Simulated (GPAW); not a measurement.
# 1T-NiSSe monolayer: work function by functional and basis

Aim: the work function of both faces of 1T-NiSSe monolayer, and its spread over functionals and bases.

Calculated with GPAW 26.7.0; GPAW, PAW setups; layer in a repeated cell with vacuum, relaxation of atoms and in-plane cell, in the first sound run; inputs show where later runs differ.

This is a report of a sequence of runs, with most program output left out.

### Step 1. Starting point

The cell holds 3 atoms: 1 Se, 1 Ni and 1 S. Cell: a = 3.450 Å, b = 3.450 Å, c = 16.121 Å, α = 90.0°, β = 90.0°, γ = 120.0°. Vacuum lies along c.

### Step 2. Relaxing the atoms

Forces are removed first; all later runs use this geometry.

run.py

```python
import json
import numpy as np
from ase import Atoms
from ase.filters import FrechetCellFilter
from ase.optimize import BFGS
from gpaw import GPAW, PW

slab = Atoms(
    ['Se', 'Ni', 'S'],
    positions=[
        [1.72500, 0.99593, 7.00000],
        [0.00000, 0.00000, 8.22041],
        [-0.00000, 1.99186, 9.12102]],
    cell=[[3.45, 0.0, 0.0], [-1.725, 2.98779, 0.0], [0.0, 0.0, 16.121]],
    pbc=[True, True, True])

slab.calc = GPAW(mode=PW(600), xc='PBE', kpts={'size': (9, 9, 1), 'gamma': True},
                 occupations={'name': 'fermi-dirac', 'width': 0.05}, nbands='160%',
                 convergence={'density': 1e-05}, maxiter=200,
                 symmetry={'tolerance': 1e-3}, txt='slab.txt')
result = {}
# The in-plane cell is free; stress needs a cell that repeats along all three vectors
path = []
opt = BFGS(FrechetCellFilter(slab, mask=[1, 1, 0, 0, 0, 1]), maxstep=0.2)
opt.attach(lambda: path.append((slab.get_potential_energy(), slab.positions.tolist(), slab.get_forces().tolist())))
result['relaxed'] = bool(opt.run(fmax=0.02, steps=45))
result['path'] = path
result['cell'] = slab.cell.tolist()
print('in-plane lattice', slab.cell.cellpar().round(4)[[0, 1, 5]])
energy = slab.get_potential_energy()
fermi = slab.calc.get_fermi_level()
v = slab.calc.get_electrostatic_potential().mean((0, 1)) - fermi
n = slab.calc.get_pseudo_density().mean((0, 1))
L = slab.cell[2, 2]
z = np.arange(len(v)) * L / len(v)
low, high = slab.positions[:, 2].min(), slab.positions[:, 2].max()
below, above = np.interp([low - 4.8, high + 4.8], z, v)
slopes = [np.interp(x, z, np.gradient(v, z)) for x in (low - 4.8, high + 4.8)]
eps = np.array([[slab.calc.get_eigenvalues(k, s) for k in range(len(slab.calc.get_ibz_k_points()))]
                for s in range(slab.calc.get_number_of_spins())]) - fermi
top, bottom = eps[eps < 0].max(), eps[eps > 0].min()
dipole = slab.get_dipole_moment()[2]
print(f'energy {energy:.4f} eV, Fermi level {fermi:.4f} eV, dipole {dipole:.5f} e A')
print(f'potential 4.8 A off the faces, from the Fermi level: lower {below:.4f} eV, upper {above:.4f} eV')
print(f'slope of the potential there: lower {slopes[0]:.5f}, upper {slopes[1]:.5f} eV/A')
print(f'nearest levels on the mesh: {top:.4f} and {bottom:.4f} eV')
print('magnetic moment', round(slab.get_magnetic_moment(), 3))
result.update(energy=energy, fermi=fermi, dipole=dipole, below=below, above=above, slopes=slopes, edges=[top, bottom],
              z=z.tolist(), v=v.tolist(), n=n.tolist(), positions=slab.positions.tolist(),
              forces=slab.get_forces(apply_constraint=False).tolist(), moments=slab.get_magnetic_moments().tolist())
json.dump(result, open('result.json', 'w'))
```

Run with:

```sh
> OMP_NUM_THREADS=1 OPENBLAS_NUM_THREADS=1 python run.py
```

It took 4 min on 1 thread of Arm Neoverse V2, shared host; peak memory 0.35 GiB.

This run has no spin polarisation, although Ni can carry a moment.

This step gave:

* dipole along the normal: -0.05861 e·Å
* levels nearest the Fermi level on the mesh: -0.1551, 0.2297 eV from the Fermi level

Electrostatic potential energy of an electron (without an applied field's), less the Fermi level, planar mean against z:

| z (Å) | electrostatic potential energy of an electron (without an applied field's), less the Fermi level, planar mean (eV) |
| --- | --- |
| 0.0 | 5.25 |
| 0.5 | 5.22 |
| 1.0 | 5.19 |
| 1.5 | 5.16 |
| 2.0 | 5.12 |
| 2.5 | 5.09 |
| 3.0 | 5.06 |
| 3.5 | 5.03 |
| 4.0 | 4.98 |
| 4.5 | 4.91 |
| 5.0 | 4.72 |
| 5.5 | 4.02 |
| 6.0 | 1.10 |
| 6.5 | -9.51 |
| 7.0 | -17.8 |
| 7.5 | -6.90 |
| 8.0 | -9.00 |
| 8.5 | -7.84 |
| 9.0 | -11.2 |
| 9.5 | -12.0 |
| 10.0 | 0.726 |
| 10.5 | 4.54 |
| 11.0 | 5.34 |
| 11.5 | 5.49 |
| 12.0 | 5.50 |
| 12.5 | 5.48 |
| 13.0 | 5.45 |
| 13.5 | 5.42 |
| 14.0 | 5.39 |
| 14.5 | 5.36 |
| 15.0 | 5.32 |
| 15.5 | 5.29 |
| 16.0 | 5.26 |

Pseudo valence density, planar mean against z:

z (Å), pseudo valence density, planar mean (e/Å³) and a bar from the least value:
```
     0.00       0.00 
     0.50       0.00 
     0.84       0.00 
     1.34       0.00 
     1.68       0.00 
     2.18       0.00 
     2.52       0.00 
     3.02       0.00 
     3.53       0.00 
     3.86       0.00 
     4.37       0.00 
     4.70       0.00 
     5.21       0.02 
     5.54       0.05 #
     6.05       0.18 ###
     6.55       0.35 #####
     6.89       0.21 ###
     7.39       0.48 #######
     7.72       0.80 ############
     8.23       2.07 ##############################
     8.56       0.96 ##############
     9.07       0.46 #######
     9.40       0.35 #####
     9.91       0.26 ####
    10.41       0.07 #
    10.75       0.03 
    11.25       0.01 
    11.59       0.00 
    12.09       0.00 
    12.43       0.00 
    12.93       0.00 
    13.43       0.00 
    13.77       0.00 
    14.27       0.00 
    14.61       0.00 
    15.11       0.00 
    15.45       0.00 
    15.95       0.00
```

The relaxation lowered the energy of the cell by 0.317 eV (energies extrapolated to zero smearing; the optimiser's log prints free energies). The largest force left on a free atom is 0.0092 eV/Å.

### Step 3. The slab's potential

The work function is the vacuum plateau of the electrostatic potential less the Fermi level; a dipole layer lets the two faces have plateaus of their own.

This step: GPAW, PAW setups; slab in vacuum (GPAW 26.7.0).

The cell differs from the one that the last finished run ended in (c 16.121 → 16.422 Å).

Changes to run.py since step 2:

```diff
@@ -3,4 +3,2 @@
 from ase import Atoms
-from ase.filters import FrechetCellFilter
-from ase.optimize import BFGS
 from gpaw import GPAW, PW
@@ -10,21 +8,14 @@
     positions=[
-        [1.72500, 0.99593, 7.00000],
-        [0.00000, 0.00000, 8.22041],
-        [-0.00000, 1.99186, 9.12102]],
-    cell=[[3.45, 0.0, 0.0], [-1.725, 2.98779, 0.0], [0.0, 0.0, 16.121]],
-    pbc=[True, True, True])
+        [1.72335, 0.99498, 7.00000],
+        [0.00000, 0.00000, 8.28982],
+        [-0.00000, 1.98995, 9.42239]],
+    cell=[[3.4467, -0.0, 0.0], [-1.72335, 2.98493, 0.0], [0.0, 0.0, 16.4224]],
+    pbc=[True, True, False])
 
-slab.calc = GPAW(mode=PW(600), xc='PBE', kpts={'size': (9, 9, 1), 'gamma': True},
+slab.calc = GPAW(mode=PW(400), xc='PBE', kpts={'size': (9, 9, 1), 'gamma': True},
                  occupations={'name': 'fermi-dirac', 'width': 0.05}, nbands='160%',
                  convergence={'density': 1e-05}, maxiter=200,
+                 poissonsolver={'dipolelayer': 'xy'},
                  symmetry={'tolerance': 1e-3}, txt='slab.txt')
 result = {}
-# The in-plane cell is free; stress needs a cell that repeats along all three vectors
-path = []
-opt = BFGS(FrechetCellFilter(slab, mask=[1, 1, 0, 0, 0, 1]), maxstep=0.2)
-opt.attach(lambda: path.append((slab.get_potential_energy(), slab.positions.tolist(), slab.get_forces().tolist())))
-result['relaxed'] = bool(opt.run(fmax=0.02, steps=45))
-result['path'] = path
-result['cell'] = slab.cell.tolist()
-print('in-plane lattice', slab.cell.cellpar().round(4)[[0, 1, 5]])
 energy = slab.get_potential_energy()
```

Run time: 14 s. Hardware: 1 thread; peak memory 0.17 GiB.

Numbers from this step:

```
dipole along the normal                    : -0.04159 e·Å
levels nearest the Fermi level on the mesh : -0.1563, 0.2310 eV from the Fermi level
upper work function                        : 5.623 eV
lower work function                        : 4.891 eV
```

Electrostatic potential energy of an electron (without an applied field's), less the Fermi level, planar mean against z:

z (Å), electrostatic potential energy of an electron (without an applied field's), less the Fermi level, planar mean (eV) and a bar from the least value:
```
        0        5.3 ##############################
        1        4.9 #############################
        2        4.9 #############################
        3        4.9 #############################
        4        4.9 #############################
        5        4.7 #############################
        6        2.2 ##########################
        7      -18.9 
        8       -7.9 #############
        9       -8.8 ############
       10       -1.4 #####################
       11        5.3 ##############################
       12        5.6 ##############################
       13        5.6 ##############################
       14        5.6 ##############################
       15        5.6 ##############################
       16        5.6 ##############################
```

The pseudo valence density, planar mean by z:

```csv
z (Å),"pseudo valence density, planar mean (e/Å³)"
0.00,0
0.41,0
0.82,0
1.23,0
1.85,2.7e-6
2.26,4.9e-6
2.67,1.2e-5
3.08,3.3e-5
3.49,9.9e-5
3.90,3.0e-4
4.31,9.4e-4
4.72,0.00298
5.34,0.0179
5.75,0.0593
6.16,0.178
6.57,0.352
6.98,0.205
7.39,0.458
7.80,0.698
8.42,1.93
8.83,0.663
9.24,0.436
9.65,0.364
10.06,0.250
10.47,0.0888
10.88,0.0252
11.50,0.00371
11.91,0.00108
12.32,3.2e-4
12.73,9.8e-5
13.14,3.1e-5
13.55,9.9e-6
13.96,3.8e-6
14.37,2.1e-6
14.99,0
15.40,0
15.81,0
16.22,0
```

The potential is flat to 3.1e-4 eV/Å where it is read, so the vacuum is wide enough.

### Step 4. Self-consistent run: xc = "RPBE"

The same geometry under RPBE, to see how far the functional moves the levels against the vacuum.

Changes to run.py since step 3:

```diff
@@ -14,3 +14,3 @@
 
-slab.calc = GPAW(mode=PW(400), xc='PBE', kpts={'size': (9, 9, 1), 'gamma': True},
+slab.calc = GPAW(mode=PW(400), xc='RPBE', kpts={'size': (9, 9, 1), 'gamma': True},
                  occupations={'name': 'fermi-dirac', 'width': 0.05}, nbands='160%',
```

It took 14 s on 1 thread; peak memory 0.18 GiB.

This step gave:

```yaml
dipole_along_the_normal: -0.04256 e·Å
levels_nearest_the_fermi_level_on_the_mesh: -0.1692, 0.2446 eV from the Fermi level
upper_work_function: 5.539 eV
lower_work_function: 4.789 eV
```

Electrostatic potential energy of an electron (without an applied field's), less the Fermi level, planar mean against z:

```
z (Å)  electrostatic potential energy of an electron (without an applied field's), less the Fermi level, planar mean (eV)
    0                                                                                                                5.16
    1                                                                                                                4.79
    2                                                                                                                4.79
    3                                                                                                                4.79
    4                                                                                                                4.78
    5                                                                                                                4.63
    6                                                                                                                2.12
    7                                                                                                               -19.0
    8                                                                                                               -8.02
    9                                                                                                               -8.94
   10                                                                                                               -1.51
   11                                                                                                                5.20
   12                                                                                                                5.52
   13                                                                                                                5.54
   14                                                                                                                5.54
   15                                                                                                                5.54
   16                                                                                                                5.54
```

Pseudo valence density, planar mean against z:

| z (Å) | pseudo valence density, planar mean (e/Å³) |
| --- | --- |
| 0.00 | 0 |
| 0.41 | 0 |
| 0.82 | 0 |
| 1.23 | 0 |
| 1.85 | 2.9e-6 |
| 2.26 | 5.4e-6 |
| 2.67 | 1.3e-5 |
| 3.08 | 3.7e-5 |
| 3.49 | 1.1e-4 |
| 3.90 | 3.2e-4 |
| 4.31 | 9.8e-4 |
| 4.72 | 0.00300 |
| 5.34 | 0.0177 |
| 5.75 | 0.0592 |
| 6.16 | 0.179 |
| 6.57 | 0.352 |
| 6.98 | 0.206 |
| 7.39 | 0.457 |
| 7.80 | 0.698 |
| 8.42 | 1.93 |
| 8.83 | 0.663 |
| 9.24 | 0.436 |
| 9.65 | 0.364 |
| 10.06 | 0.250 |
| 10.47 | 0.0887 |
| 10.88 | 0.0250 |
| 11.50 | 0.00373 |
| 11.91 | 0.00112 |
| 12.32 | 3.4e-4 |
| 12.73 | 1.1e-4 |
| 13.14 | 3.4e-5 |
| 13.55 | 1.1e-5 |
| 13.96 | 4.2e-6 |
| 14.37 | 2.2e-6 |
| 14.99 | 0 |
| 15.40 | 0 |
| 15.81 | 0 |
| 16.22 | 0 |

Force by atom:

| atom | x (eV/Å) | y (eV/Å) | z (eV/Å) | size |
| --- | --- | --- | --- | --- |
| Se1 | 0.000 | 0.000 | -0.249 | 0.249 |
| Ni2 | 0.000 | 0.000 | -0.011 | 0.011 |
| S3 | 0.000 | 0.000 | 0.261 | 0.261 |

The upper face's work function is 5.539 eV, against 5.623 eV in the first plane-wave PBE run at this geometry.

### Step 5. Self-consistent run: xc = "vdW-DF2"

The same geometry under vdW-DF2, to see how far the functional moves the levels against the vacuum (the van der Waals functionals take revPBE setups).

Changes to run.py since step 4:

```diff
@@ -14,3 +14,3 @@
 
-slab.calc = GPAW(mode=PW(400), xc='RPBE', kpts={'size': (9, 9, 1), 'gamma': True},
+slab.calc = GPAW(mode=PW(400), xc='vdW-DF2', kpts={'size': (9, 9, 1), 'gamma': True},
                  occupations={'name': 'fermi-dirac', 'width': 0.05}, nbands='160%',
```

It took 19 s on 1 thread; peak memory 0.29 GiB.

This step gave:

```yaml
dipole_along_the_normal: -0.04360 e·Å
levels_nearest_the_fermi_level_on_the_mesh: -0.1513, 0.2155 eV from the Fermi level
upper_work_function: 6.058 eV
lower_work_function: 5.290 eV
```

The upper face's work function is 6.058 eV, against 5.623 eV in the first plane-wave PBE run at this geometry.

### Step 6. Self-consistent run: xc = "revPBE"

The same geometry under revPBE, to see how far the functional moves the levels against the vacuum.

Changes to run.py since step 5:

```diff
@@ -14,3 +14,3 @@
 
-slab.calc = GPAW(mode=PW(400), xc='vdW-DF2', kpts={'size': (9, 9, 1), 'gamma': True},
+slab.calc = GPAW(mode=PW(400), xc='revPBE', kpts={'size': (9, 9, 1), 'gamma': True},
                  occupations={'name': 'fermi-dirac', 'width': 0.05}, nbands='160%',
```

Elapsed: 14 s, on 1 thread; peak memory 0.17 GiB.

Numbers from this step:

```yaml
dipole_along_the_normal: -0.04226 e·Å
levels_nearest_the_fermi_level_on_the_mesh: -0.1673, 0.2435 eV from the Fermi level
upper_work_function: 5.530 eV
lower_work_function: 4.786 eV
```

The upper face's work function is 5.530 eV, against 5.623 eV in the first plane-wave PBE run at this geometry.

### Step 7. OptPBE vdW: xc = "optPBE-vdW"

The same geometry under optPBE-vdW, to see how far the functional moves the levels against the vacuum (the van der Waals functionals take revPBE setups).

Changes to run.py since step 6:

```diff
@@ -14,3 +14,3 @@
 
-slab.calc = GPAW(mode=PW(400), xc='revPBE', kpts={'size': (9, 9, 1), 'gamma': True},
+slab.calc = GPAW(mode=PW(400), xc='optPBE-vdW', kpts={'size': (9, 9, 1), 'gamma': True},
                  occupations={'name': 'fermi-dirac', 'width': 0.05}, nbands='160%',
```

Run time: 20 s. Hardware: 1 thread; peak memory 0.29 GiB.

This step gave:

* dipole along the normal: -0.04212 e·Å
* levels nearest the Fermi level on the mesh: -0.1481, 0.2177 eV from the Fermi level
* upper work function: 5.875 eV
* lower work function: 5.133 eV

Table of electrostatic potential energy of an electron (without an applied field's), less the Fermi level, planar mean by z:

z (Å), electrostatic potential energy of an electron (without an applied field's), less the Fermi level, planar mean (eV) and a bar from the least value:
```
      0.0        5.5 ##############################
      0.5        5.1 #############################
      1.0        5.1 #############################
      1.5        5.1 #############################
      2.0        5.1 #############################
      2.5        5.1 #############################
      3.0        5.1 #############################
      3.5        5.1 #############################
      4.0        5.1 #############################
      4.5        5.1 #############################
      5.0        4.9 #############################
      5.5        4.4 ############################
      6.0        2.3 ##########################
      6.5       -5.7 ################
      7.0      -18.9 
      7.5       -8.5 #############
      8.0       -7.9 #############
      8.5       -8.8 ############
      9.0       -8.8 ############
      9.5      -14.9 #####
     10.0       -1.3 #####################
     10.5        4.2 ############################
     11.0        5.5 ##############################
     11.5        5.8 ##############################
     12.0        5.9 ##############################
     12.5        5.9 ##############################
     13.0        5.9 ##############################
     13.5        5.9 ##############################
     14.0        5.9 ##############################
     14.5        5.9 ##############################
     15.0        5.9 ##############################
     15.5        5.9 ##############################
     16.0        5.9 ##############################
```

The upper face's work function is 5.875 eV, against 5.623 eV in the first plane-wave PBE run at this geometry.

### Step 8. Self-consistent run: xc = "LDA"

The same geometry under LDA, to see how far the functional moves the levels against the vacuum.

Changes to run.py since step 7:

```diff
@@ -14,3 +14,3 @@
 
-slab.calc = GPAW(mode=PW(400), xc='optPBE-vdW', kpts={'size': (9, 9, 1), 'gamma': True},
+slab.calc = GPAW(mode=PW(400), xc='LDA', kpts={'size': (9, 9, 1), 'gamma': True},
                  occupations={'name': 'fermi-dirac', 'width': 0.05}, nbands='160%',
```

Run time: 13 s. Hardware: 1 thread; peak memory 0.17 GiB.

Numbers from this step:

| Item | Value |
| --- | --- |
| dipole along the normal | -0.03892 e·Å |
| levels nearest the Fermi level on the mesh | -0.1267, 0.2000 eV from the Fermi level |
| upper work function | 5.840 eV |
| lower work function | 5.155 eV |

Table of electrostatic potential energy of an electron (without an applied field's), less the Fermi level, planar mean by z:

| z (Å) | electrostatic potential energy of an electron (without an applied field's), less the Fermi level, planar mean (eV) |
| --- | --- |
| 0 | 5.50 |
| 1 | 5.16 |
| 2 | 5.15 |
| 3 | 5.15 |
| 4 | 5.15 |
| 5 | 5.00 |
| 6 | 2.48 |
| 7 | -18.6 |
| 8 | -7.54 |
| 9 | -8.53 |
| 10 | -1.24 |
| 11 | 5.50 |
| 12 | 5.82 |
| 13 | 5.84 |
| 14 | 5.84 |
| 15 | 5.84 |
| 16 | 5.84 |

The upper face's work function is 5.840 eV, against 5.623 eV in the first plane-wave PBE run at this geometry.

[end of part 1 of 2]

[Logs are printed without paths, hosts, clocks, repeated set-up lines and the standing remarks that a program may print on its own settings, such as how far it seeks lower states.]

[Hosts, paths, dates, database ids (printed as entryN), source tags and the programs' standing remarks are cut or masked in the printed files.]
